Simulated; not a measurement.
# LiPS3 (C2/m): the gap under strain at three levels

Aim: how the gap of LiPS3 (C2/m) follows strain, by a semilocal functional, a hybrid and G0W0.

Calculated with an electronic-structure code; a semilocal functional, HSE06 and G0W0, plane waves, PAW.

### 1. Starting point

Symmetry: C2/m, No. 12, monoclinic system. Conventional cell: a = 11.116 Å, b = 7.007 Å, c = 6.525 Å, α = 90.00°, β = 125.57°, γ = 90.00°. Nearest to Li lie 4 S at 2.56 to 2.60 Å. Nearest to P lie 4 S at 1.96 to 2.14 Å. S has 2 P at 2.14 Å nearest. Nearest to S lie 1 P at 1.98 Å and 2 Li at 2.60 Å. S has 1 P at 1.96 Å and 2 Li at 2.56 Å nearest. Farther neighbours and most contacts between anions are not listed.

The start is a cell from the Crystallography Open Database.

### 2. Unstrained: relaxing the ions

A relaxation at this level of theory: leftover forces would pass straight into the levels.

This step: DFT, PBE, plane waves, PAW; PAW set soft_1.

input.yaml reads:

```yaml
crystal:
  lattice:
    - [5.5578, -3.5035, 0.0]
    - [5.5578, 3.5035, 0.0]
    - [-3.7957895619, 0.0, 5.3074392707]
  atoms:
    - { symbol: Li, position: [0.7593, 0.2407, 0.0] }
    - { symbol: Li, position: [0.2407, 0.7593, 0.0] }
    - { symbol: P, position: [0.1539, 0.1539, 0.5806] }
    - { symbol: P, position: [0.8461, 0.8461, 0.4194] }
    - { symbol: S, position: [0.2212, 0.7788, 0.5] }
    - { symbol: S, position: [0.7788, 0.2212, 0.5] }
    - { symbol: S, position: [0.1978, 0.1978, 0.3261] }
    - { symbol: S, position: [0.8022, 0.8022, 0.6739] }
    - { symbol: S, position: [0.3192, 0.3192, 0.9385] }
    - { symbol: S, position: [0.6808, 0.6808, 0.0615] }
kpoints:
  mp_grid: { grid: [4, 4, 4] }
hamiltonian:
  xc: pbe
  pseudopotentials: { kind: paw, paw: { folder: soft_1 } }
scf:
  occupations: { method: fermi_dirac, width: 0.02 }
relax:
  f_tol: 0.02
  max_steps: 60
```

Started as:

```
> dft run input.yaml --threads 2 --pin off --max-ram 92160MiB --backend cuda --events-out ev --progress --plain --runs-dir out --devices 1 --max-vram 13GiB
```

Numbers of over 12 decimals in the logs are rounded to 6 here.

The program printed:

```text
GPUs: using 1 of 1 available (devices: 1).
Engine: dft, x86_64-unknown-linux-gnu
Pseudopotentials: kind: paw
Pseudopotential: Li, paw, valence charge 3, recommended cutoff 420 eV (normal), soft_1/Li.paw
Pseudopotential: P, paw, valence charge 5, recommended cutoff 420 eV (normal), soft_1/P.paw
Pseudopotential: S, paw, valence charge 6, recommended cutoff 420 eV (normal), soft_1/S.paw
Functional definition: PBE
  parameter kappa = 0.804
  parameter beta = 0.066725
  exchange = pbe_x(kappa = kappa, mu = beta*pi^2/3)
  correlation = pbe_c(beta = beta)
device memory: the entry about to start is reckoned to put 2.3 GiB on a device that reports 41.7 GiB free (of which the cap on the GPU budget leaves the run 13.0 GiB)
GPU FFT provider: cuFFT
GPU libraries: cuBLAS 13.8.2, cuFFT 12.4.0, cuSOLVER 12.3.4
Crystal: 10 atoms, lattice volume = 206.690 Å³
Basis set: ecut = 420 eV, 3981 PW (Γ), exchange–correlation on 90×90×90 points (8 copies of the dense FFT grid, shifted against one another)
Bands: 36, of which v1, the nominal top of the filled ones, is band 26 counted from 1 (25 counted from 0)
Symmetry: 4 space group operations
Space group: C2/m (ITA 12), of the structure as read, at distance tolerance 5.9e-5 Å
k-points: 24 of 64
Non-local potential: Li, projectors of the file, l = 0: 3, l = 1: 2, l = 2: 1
Non-local potential: P, projectors of the file, l = 0: 2, l = 1: 2, l = 2: 1
Non-local potential: S, projectors of the file, l = 0: 2, l = 1: 2, l = 2: 1
PAW form: soft (Blöchl's): semilocal exchange-correlation on the pseudo side does not see the compensation charge
PAW one-centre angular grid: Li, 110 points (default); XC on 96 Gauss nodes
PAW one-centre angular grid: P, 110 points (default); XC on 64 Gauss nodes
PAW one-centre angular grid: S, 110 points (default); XC on 64 Gauss nodes
Initial density: superposition of atomic densities (chi_scale 0.1, normalization cell, long waves kept (reshape's long-wave potential 0.03 eV rms))
Initial wavefunctions: pseudopotential atomic-orbital guess
GPU buffer pool allocated for 91125 grid points (all kernels)
GPU transforms: local potential and band sums: pruned to the plane-wave sphere, on 45×45×45
Functional: x = pbe(κ = 0.804, μ = 0.219515), c = pbe(β = 0.066725)
SCF iter   1: F=—  HF=-7340.490672 eV  |F-HF|=—  |Δ(HF+E_count)|=         —  Δρ=4.42e-2  dr2=5.75e0  ethr=3.10e-3  ⟨swp⟩=10.2  Hψ=5778  notcnv=0
preconditioner: auto → Resta (q_TF=auto, 2.168 Å⁻¹)  ε∞=3.9  [insulator: Δε(μ)=2.640 eV  Ē_g=10.509 eV  σ=0.020 eV  W_gap=1.00  n_scr=34 (ndim 8)  ℏωp=17.9 eV  f_vac=0.000  D(μ)=0.00/eV (n_scr^D=0)  ε∞_Penn≈3.9]
SCF iter   2: F=—  HF=-7339.069611 eV  |F-HF|=—  |Δ(HF+E_count)|=    1.42e0  Δρ=2.24e-2  dr2=1.20e0  ethr=3.10e-3  ⟨swp⟩=3.2  Hψ=1662  notcnv=0  defer=144
[...]
SCF 1 converged in 7 iterations: F = -7338.763603 eV  dr2 = 3.58e-6
[...]
relax step   1: F+E_penalty+E_count = -7338.76360268 eV  Δ(F+E_penalty+E_count) = +0.000e0 eV  max|allowed force component| = 7.234e-1 eV/Å  Δτ_max = 0.0000 Å  (7 SCF iters, dr2 threshold 1.00e-5 eV, accepted)
[...]
relax step   2: F+E_penalty+E_count = -7338.81467616 eV  Δ(F+E_penalty+E_count) = -5.107e-2 eV  max|allowed force component| = 7.992e-2 eV/Å  Δτ_max = 0.0424 Å  (4 SCF iters, dr2 threshold 3.27e-5 eV, accepted)
[...]
relax step   5: F+E_penalty+E_count = -7338.81555618 eV  Δ(F+E_penalty+E_count) = -1.802e-4 eV  max|allowed force component| = 7.648e-3 eV/Å  Δτ_max = 0.0031 Å  (4 SCF iters, dr2 threshold 6.15e-7 eV, accepted)
[...]
relax step   6: F+E_penalty+E_count = -7338.81555622 eV  Δ(F+E_penalty+E_count) = -3.281e-8 eV  max|allowed force component| = 7.705e-3 eV/Å  Δτ_max = 0.0000 Å  (2 SCF iters, accepted)
SCF converged after 2 iterations
Free energy (F): -7338.815556 eV
Harris-Foulkes:  -7338.815556 eV  (|F-HF|=1.26e-8)
Internal energy: -7338.815556 eV  (E = F + TS)
E sigma→0 (E₀):  -7338.815556 eV
Fermi energy:    4.690588 eV
--- Per-component energies (eV) ---
  E_band       = -260.043060
  E_kinetic    = 810.185449
  E_local      = -1404.163574  (includes V_loc(G=0)·N_el)
  E_nonlocal   = 230.222732
  E_hartree    = 427.300703
  E_xc         = -698.396065
  E_vxc        = -642.752852  (∫ρ·V_xc dr)
  E_paw        = -4815.161011  (= ΣΔE_a)
  E_vpaw       = -108.136950  (= ΣTr[D̂ρ^β])
  E_aug_tail   = 0.000510  (compensation charges beyond the density's cutoff)
  E_ewald      = -1888.804300
  E_smearing   = -0.000000  (= −TS)
  E_closure    = 0.000000  (closes the sum)
  Σ components = -7338.815556   (vs F -7338.815556, Δ=0.00e0)
--- Forces (eV/Å), atoms counted from 1 ---
  atom   1  Li     0.00000000     0.00037037     0.00000000
  atom   2  Li    -0.00000000    -0.00037037    -0.00000000
  atom   3  P     -0.00770464    -0.00000000     0.00300662
  atom   4  P      0.00770464     0.00000000    -0.00300662
  atom   5  S      0.00000000     0.00141435    -0.00000000
  atom   6  S      0.00000000    -0.00141435     0.00000000
  atom   7  S      0.00314998    -0.00000000    -0.00111182
  atom   8  S     -0.00314998     0.00000000     0.00111182
  atom   9  S     -0.00066038    -0.00000000    -0.00024762
  atom  10  S      0.00066038     0.00000000     0.00024762
  max |Σ_I F_I| component: 1.30e-18 eV/Å
--- Relaxed structure (6 steps of the walk, 6 accepted, 0 SCFs on fresh bases) ---
  F+E_penalty+E_count = -7338.81555622 eV   max|allowed force component| = 7.705e-3 eV/Å
  atoms:
    - { symbol: Li, position: [0.759118, 0.240882, 0] }
    - { symbol: Li, position: [0.240882, 0.759118, 0] }
    - { symbol: P, position: [0.153523, 0.153523, 0.578014] }
    - { symbol: P, position: [0.846477, 0.846477, 0.421986] }
    - { symbol: S, position: [0.224034, 0.775966, 0.500000] }
    - { symbol: S, position: [0.775966, 0.224034, 0.500000] }
    - { symbol: S, position: [0.197107, 0.197107, 0.318711] }
    - { symbol: S, position: [0.802893, 0.802893, 0.681289] }
    - { symbol: S, position: [0.322774, 0.322774, 0.940813] }
    - { symbol: S, position: [0.677226, 0.677226, 0.059187] }
```

Wall time 13 s (1 × NVIDIA H100 80GB HBM3 (shared by 6 runs) with 2 threads of AMD EPYC 7R13 (Zen 3), shared host); peak memory 0.95 GiB.

Relaxation path:

| step | energy less that of the first step (eV) | largest force component (eV/Å) |
| --- | --- | --- |
| 1 | 0.0000 | 0.7234 |
| 2 | -0.0511 | 0.0799 |
| 3 | -0.0514 | 0.0598 |
| 4 | -0.0518 | 0.0385 |
| 5 | -0.0520 | 0.0076 |
| 6 | -0.0520 | 0.0077 |

Forces are held to the 4 operations that the run works with; a distortion that breaks them can't arise in this run.

The atoms that moved most (Å):

```
atom      dx      dy      dz  length
  S7   0.020   0.000  -0.039   0.044
  S8  -0.020   0.000   0.039   0.044
 S10  -0.031   0.000  -0.012   0.033
  S9   0.031   0.000   0.012   0.033
  S5   0.000  -0.020   0.000   0.020
  S6   0.000   0.020   0.000   0.020
  P3   0.006   0.000  -0.014   0.015
  P4  -0.006   0.000   0.014   0.015
```

### 3. Unstrained: relaxing the ions

input.yaml reads:

```yaml
crystal:
  lattice:
    - [5.5578, -3.5035, 0.0]
    - [5.5578, 3.5035, 0.0]
    - [-3.7957895619, 0.0, 5.3074392707]
  atoms:
    - { symbol: Li, position: [0.7591184309, 0.2408815691, 0.0] }
    - { symbol: Li, position: [0.2408815691, 0.7591184309, 0.0] }
    - { symbol: P, position: [0.1535229576, 0.1535229576, 0.5780140654] }
    - { symbol: P, position: [0.8464770424, 0.8464770424, 0.4219859346] }
    - { symbol: S, position: [0.2240344925, 0.7759655075, 0.5] }
    - { symbol: S, position: [0.7759655075, 0.2240344925, 0.5] }
    - { symbol: S, position: [0.197106774, 0.197106774, 0.3187113102] }
    - { symbol: S, position: [0.802893226, 0.802893226, 0.6812886898] }
    - { symbol: S, position: [0.3227742362, 0.3227742362, 0.940813349] }
    - { symbol: S, position: [0.6772257638, 0.6772257638, 0.059186651] }
kpoints:
  mp_grid: { grid: [4, 4, 4] }
hamiltonian:
  xc: pbe
  pseudopotentials: { kind: paw, paw: { folder: soft_1 } }
scf:
  occupations: { method: fermi_dirac, width: 0.02 }
relax:
  f_tol: 0.01
```

The program printed:

```text
GPUs: using 1 of 1 available (devices: 1).
[...]
GPU FFT provider: cuFFT
GPU libraries: cuBLAS 13.8.2, cuFFT 12.4.0, cuSOLVER 12.3.4
Crystal: 10 atoms, lattice volume = 206.690 Å³
Basis set: ecut = 420 eV, 3981 PW (Γ), exchange–correlation on 90×90×90 points (8 copies of the dense FFT grid, shifted against one another)
Bands: 36, of which v1, the nominal top of the filled ones, is band 26 counted from 1 (25 counted from 0)
Symmetry: 4 space group operations
[...]
k-points: 24 of 64
[...]
GPU buffer pool allocated for 91125 grid points (all kernels)
[...]
SCF iter   1: F=—  HF=-7340.651851 eV  |F-HF|=—  |Δ(HF+E_count)|=         —  Δρ=4.43e-2  dr2=6.20e0  ethr=3.10e-3  ⟨swp⟩=10.5  Hψ=5729  notcnv=0
[...]
SCF iter   8: F=-7338.815556 eV  HF=-7338.815556 eV  |F-HF|=4.02e-8  |Δ(HF+E_count)|=   4.72e-6  Δρ=7.63e-6  dr2=2.36e-7  ethr=4.81e-9  ⟨swp⟩=6.0  Hψ=3273  notcnv=0
SCF 1 converged in 8 iterations: F = -7338.815556 eV  dr2 = 2.36e-7
[...]
relax step   1: F+E_penalty+E_count = -7338.81555611 eV  Δ(F+E_penalty+E_count) = +0.000e0 eV  max|allowed force component| = 7.687e-3 eV/Å  Δτ_max = 0.0000 Å  (8 SCF iters, dr2 threshold 2.50e-6 eV, accepted)
[...]
GPU FFT provider: cuFFT
GPU libraries: cuBLAS 13.8.2, cuFFT 12.4.0, cuSOLVER 12.3.4
[...]
GPU buffer pool allocated for 91125 grid points (all kernels)
[...]
SCF 2 converged in 2 iterations: F = -7338.815556 eV  dr2 = 5.65e-8
relax step   2: F+E_penalty+E_count = -7338.81555620 eV  Δ(F+E_penalty+E_count) = -9.355e-8 eV  max|allowed force component| = 7.695e-3 eV/Å  Δτ_max = 0.0000 Å  (2 SCF iters, accepted)
SCF converged after 2 iterations
Free energy (F): -7338.815556 eV
[...]
Internal energy: -7338.815556 eV  (E = F + TS)
E sigma→0 (E₀):  -7338.815556 eV
Fermi energy:    4.690549 eV
[...]
--- Forces (eV/Å), atoms counted from 1 ---
  atom   1  Li     0.00000000     0.00037143     0.00000000
  atom   2  Li    -0.00000000    -0.00037143    -0.00000000
  atom   3  P     -0.00769549    -0.00000000     0.00295525
  atom   4  P      0.00769549     0.00000000    -0.00295525
  atom   5  S      0.00000000     0.00141241    -0.00000000
  atom   6  S      0.00000000    -0.00141241     0.00000000
  atom   7  S      0.00313024    -0.00000000    -0.00106388
  atom   8  S     -0.00313024     0.00000000     0.00106388
  atom   9  S     -0.00067848    -0.00000000    -0.00021544
  atom  10  S      0.00067848     0.00000000     0.00021544
  max |Σ_I F_I| component: 5.42e-19 eV/Å
--- Relaxed structure (2 steps of the walk, 2 accepted, 0 SCFs on fresh bases) ---
  F+E_penalty+E_count = -7338.81555620 eV   max|allowed force component| = 7.695e-3 eV/Å
  atoms:
    - { symbol: Li, position: [0.7591184309, 0.240882, 0.0] }
    - { symbol: Li, position: [0.240882, 0.7591184309, 0.0] }
    - { symbol: P, position: [0.153523, 0.153523, 0.578014] }
    - { symbol: P, position: [0.8464770424, 0.8464770424, 0.421986] }
    - { symbol: S, position: [0.224034, 0.7759655075, 0.500000] }
    - { symbol: S, position: [0.7759655075, 0.224034, 0.500000] }
    - { symbol: S, position: [0.197106774, 0.197106774, 0.318711] }
    - { symbol: S, position: [0.802893, 0.802893, 0.681289] }
    - { symbol: S, position: [0.322774, 0.322774, 0.940813] }
    - { symbol: S, position: [0.6772257638, 0.6772257638, 0.059187] }
```

Run time: 5.5 s. Hardware: 1 × NVIDIA H100 80GB HBM3 (shared by 6 runs) with 2 threads; peak memory 0.93 GiB.

Hardly anything moved in the relaxation; the energy changed by under 0.2 meV an atom.

### 4. Unstrained: PBE

Edit input.yaml of step 3 so:

```diff
@@ -18,2 +18,14 @@
   mp_grid: { grid: [4, 4, 4] }
+  band_path:
+    path:
+      - [0.0, 0.0, 0.0]
+      - [-0.400156, 0.400156, 0.0]
+      - [-0.599844, -0.400156, 0.0]
+      - [-0.5, -0.5, 0.0]
+      - [-0.5, -0.5, 0.5]
+      - [-0.74864416, -0.25135584, 0.5]
+      - [-0.25135584, 0.25135584, 0.5]
+      - [0.0, 0.0, 0.5]
+      - [-0.1, -0.1, 0.0]
+    npoints: 1
 hamiltonian:
@@ -23,3 +35,10 @@
   occupations: { method: fermi_dirac, width: 0.02 }
-relax:
-  f_tol: 0.01
+  n_extra_bands: 7
+output:
+  eigenvalues: true
+  forces: true
+  stress: true
+  write_density: true
+  write_potential: true
+  elf: true
+  volumetric_format: npy
```

The program printed:

```text
[...]
GPUs: using 1 of 1 available (devices: 1).
[...]
GPU FFT provider: cuFFT
GPU libraries: cuBLAS 13.8.2, cuFFT 12.4.0, cuSOLVER 12.3.4
Crystal: 10 atoms, lattice volume = 206.690 Å³
Basis set: ecut = 420 eV, 3981 PW (Γ), exchange–correlation on 90×90×90 points (8 copies of the dense FFT grid, shifted against one another)
Bands: 33, of which v1, the nominal top of the filled ones, is band 26 counted from 1 (25 counted from 0)
Symmetry: 4 space group operations
[...]
k-points: 24 of 64
[...]
GPU buffer pool allocated for 91125 grid points (all kernels)
[...]
SCF iter   1: F=—  HF=-7340.652562 eV  |F-HF|=—  |Δ(HF+E_count)|=         —  Δρ=4.44e-2  dr2=6.19e0  ethr=3.10e-3  ⟨swp⟩=11.8  Hψ=5451  notcnv=0
[...]
SCF iter   9: F=-7338.815556 eV  HF=-7338.815556 eV  |F-HF|=1.36e-11  |Δ(HF+E_count)|=   1.60e-7  Δρ=2.72e-6  dr2=2.83e-8  ethr=1.92e-10  ⟨swp⟩=22.8  Hψ=8154  notcnv=0
SCF 1 converged in 9 iterations: F = -7338.815556 eV  dr2 = 2.83e-8
[...]
NSCF: frozen V_eff on 9 k-points
SCF converged after 9 iterations
Free energy (F): -7338.815556 eV
[...]
Internal energy: -7338.815556 eV  (E = F + TS)
E sigma→0 (E₀):  -7338.815556 eV
Fermi energy:    4.690566 eV
[...]
--- Forces (eV/Å), atoms counted from 1 ---
  atom   1  Li     0.00000000     0.00037665     0.00000000
  atom   2  Li    -0.00000000    -0.00037665    -0.00000000
  atom   3  P     -0.00768616    -0.00000000     0.00295032
  atom   4  P      0.00768616     0.00000000    -0.00295032
  atom   5  S      0.00000000     0.00141036    -0.00000000
  atom   6  S      0.00000000    -0.00141036     0.00000000
  atom   7  S      0.00310934    -0.00000000    -0.00103966
  atom   8  S     -0.00310934     0.00000000     0.00103966
  atom   9  S     -0.00068030    -0.00000000    -0.00024580
  atom  10  S      0.00068030     0.00000000     0.00024580
  max |Σ_I F_I| component: 4.34e-19 eV/Å
--- Stress (GPa, compression-positive) ---
        1.058466       0.000000       0.043740
        0.000000       1.077840      -0.000000
        0.043743      -0.000000       1.085012
  P = ⅓ Tr σ = 1.0738 GPa (10.738 kbar)
--- Band table (eV; the first three rows and the last of 24) ---
  k-point 0: bands = [... 22 lower, 3.0242, 3.2940, 3.3954, 3.8259, 5.9443, 6.4921, 6.7884, 7.6498, ... 3 higher]
  k-point 1: bands = [... 22 lower, 3.1156, 3.2264, 3.3983, 3.4020, 5.6843, 6.6025, 6.6094, 7.5977, ... 3 higher]
  k-point 2: bands = [... 22 lower, 3.0903, 3.0937, 3.1175, 3.1287, 5.5552, 6.4358, 6.5954, 7.7757, ... 3 higher]
  k-point 23: bands = [... 22 lower, 3.0900, 3.0948, 3.1564, 3.3236, 6.2694, 6.5570, 7.2989, 7.6367, ... 3 higher]
```

Elapsed: 8.4 s, on 1 × NVIDIA H100 80GB HBM3 (shared by 6 runs) with 2 threads; peak memory 1 GiB.

Numbers from this step:

| Quantity | Value |
| --- | --- |
| pressure | 1.074 GPa |
| gap | 1.729 eV |
| valence top at | Γ |
| conduction bottom at | A |
| least direct gap | 2.096 eV |

The gap is indirect, with the least direct gap 0.37 eV higher.

### 5. Unstrained: G0W0

Now the one-shot GW correction: screening in the RPA, then the self-energy of the levels asked for. This step takes PAW set soft_1 files.

This step: G0W0 on PBE, plane waves, PAW; PAW set soft_1.

input.yaml, the sections that differ from step 4:

```yaml
kpoints:
  mp_grid: { grid: [2, 2, 2] }
scf:
  occupations: { method: fixed }
gw:
  n_empty_bands: 777
  ecut_chi: 140
  qp_bands: [v3, c3]
  qp_kpoints: band_edges
  screening: { model: contour_deformation }
# crystal, hamiltonian: as in step 4
# output: removed
```

The program printed:

```text
GPUs: using 1 of 1 available (devices: 1).
[...]
GPU FFT provider: cuFFT
GPU libraries: cuBLAS 13.8.2, cuFFT 12.4.0, cuSOLVER 12.3.4
Crystal: 10 atoms, lattice volume = 206.690 Å³
Basis set: ecut = 420 eV, 3981 PW (Γ)
Bands: 36, of which v1, the nominal top of the filled ones, is band 26 counted from 1 (25 counted from 0)
Symmetry: 4 space group operations
[...]
k-points: 6 of 8
[...]
GPU buffer pool allocated for 91125 grid points (all kernels)
[...]
SCF iter   1: F=—  HF=-7340.619630 eV  |F-HF|=—  |Δ(HF+E_count)|=         —  Δρ=4.46e-2  dr2=6.24e0  ethr=3.10e-3  ⟨swp⟩=5.2  Hψ=1047  notcnv=0  defer=42
[...]
SCF iter   9: F=-7338.756914 eV  HF=-7338.756914 eV  |F-HF|=7.02e-9  |Δ(HF+E_count)|=   1.82e-7  Δρ=1.93e-6  dr2=1.12e-8  ethr=1.92e-10  ⟨swp⟩=16.7  Hψ=1257  notcnv=0
SCF 1 converged in 9 iterations: F = -7338.756914 eV  dr2 = 1.12e-8
[...]
0    24      3.3005   -18.1144     1.9727   -15.3003  0.7421     2.4436     2.4591  root
     0    25      3.3950   -17.7771     1.9666   -14.9670  0.7414     2.5352     2.5514  root
     0    26      3.8290   -18.4675     2.1424   -15.4405  0.7428     2.9277     2.9443  root
     0    27      5.9411   -10.1780    -4.0710   -14.7616  0.7495     6.4592     6.4537  root
     0    28      6.4922    -9.1113    -4.0171   -13.6042  0.7616     6.9721     6.9680  root
     0    29      6.7897   -10.2231    -4.4609   -15.3137  0.7585     7.4274     7.4193  root
     1    24      3.1006   -17.8708     2.3601   -14.5900  0.7339     2.1554     2.1799  root
     1    25      3.1282   -17.8922     2.1207   -14.9008  0.7391     2.2394     2.2576  root
[...]
5    26      3.3236   -18.2382     2.2706   -15.0661  0.7392     2.4028     2.4220  root
     5    27      6.2691    -9.8887    -4.2394   -14.6897  0.7477     6.8380     6.8306  root
     5    28      6.5589    -8.8228    -4.1321   -13.4805  0.7667     7.0895     7.0845  root
     5    29      7.3020    -9.2298    -4.3053   -14.0684  0.7506     7.8417     7.8353  root
[key lines of the parts left out:]
SCF converged after 9 iterations
Free energy (F): -7338.756914 eV
Fermi energy:    3.829026 eV
```

It took 17 s on 1 × NVIDIA H100 80GB HBM3 (shared by 6 runs) with 2 threads; peak memory 2 GiB; 26 s of CPU time.

This step gave:

```
bands summed                                 : 803
RPA ε∞ on this mesh (eigenvalues)            : 4.588, 4.884, 6.318
plane waves in the screening matrix          : 793
q-points in the mesh                         : 8
G0W0 gap on the mesh                         : 3.146 eV
k of the valence top                         : 0, 0, 0
k of the conduction bottom                   : 0, 0, -0.5
starting gap on the mesh                     : 1.723 eV
Z at the valence top                         : 0.7428
Z at the conduction bottom                   : 0.7556
least direct G0W0 gap on the computed points : 3.509 eV
```

The gap on the mesh goes from 1.72 eV to 3.15 eV, a correction of +1.42 eV. Between the two edge states, bare exchange in place of the xc potential would open the gap by 7.70 eV, and correlation takes back 6.28 eV.

(Continued in part 2 of 4.)

[Paths, hosts, dates, memory and timing lines, banners, echoed tables and standing remarks are left out of the program output.]

[Logs are printed without paths, hosts, clocks, repeated set-up lines and the standing remarks that a program may print on its own settings, such as how far it seeks lower states.]

[Runs of the session that timed out or met a known fault of the program may be left out.]

[Cells called generated may have been cut or substituted from an entry of the Crystallography Open Database or the Materials Project.]

[Hosts, paths, dates, database ids (printed as entryN), source tags and the programs' standing remarks are cut or masked in the printed files.]
